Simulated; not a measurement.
Some values are withheld and marked by numbers in brackets.

Vibrations at V_Zn-H2 in ZnO (P6_3mc). The cell holds 97 atoms: 47 Zn, 48 O and 2 H. Its edges and angles: a = 11.206 Å, b = 11.206 Å, c = 10.425 Å, α = 90.0°, β = 90.0°, γ = 120.0°. It derives from ZnO (space group P6_3mc). Nearest the centre at fractional (0.500, 0.333, 0.499): H96 at 1.07 Å, H97 at 1.07 Å, O82 at 1.94 Å, O66 at 1.94 Å, O12 at 2.00 Å, O57 at 2.01 Å, Zn85 at 3.08 Å, Zn77 at 3.17 Å. The calculation used plane-wave PAW DFT, r2SCAN; finite-displacement force constants among the atoms nearest to a defect, the others at rest, with cutoff 500 eV, 1×1×1 k-mesh, smearing width 0.01 eV, host energy dense -1947.46 eV/atom, host miss at planned k 0.00609802 eV/atom, planned k 1x1x1 Gamma-centred, sites displaced 6, cell from the host's, relaxed in a run of its own. The atoms displaced is 6, the highest modes are [1] and the highest mode lies on are 2 H atoms, share 0.94. It took 1 run, 16 min in all on 4 threads of Arm Neoverse V2, shared host (the runs of this entry). One k-point samples the zone, so gaps and level spacings can miss the band edges. The program's warnings: xc grid below advised for finite displacements. Limits: harmonic modes at zero temperature, the far atoms held, one cell of 97 atoms sampled at the zone centre, and r2SCAN's own bond lengths, which move frequencies by a few per cent. The run warns that the grid of the exchange–correlation energy is coarse for finite displacements.

Q: Give the missing entries.

[1] highest modes (Zn47H2O48 (V_Zn-H2)): 3598, 3571, 1030, 856 cm⁻¹. The highest mode among the displaced atoms lies at 3598 cm⁻¹, with a share of 0.94 on 2 H atoms.

[Hosts, paths, dates, database ids (printed as entryN), source tags and the programs' standing remarks are cut or masked in the printed files.]
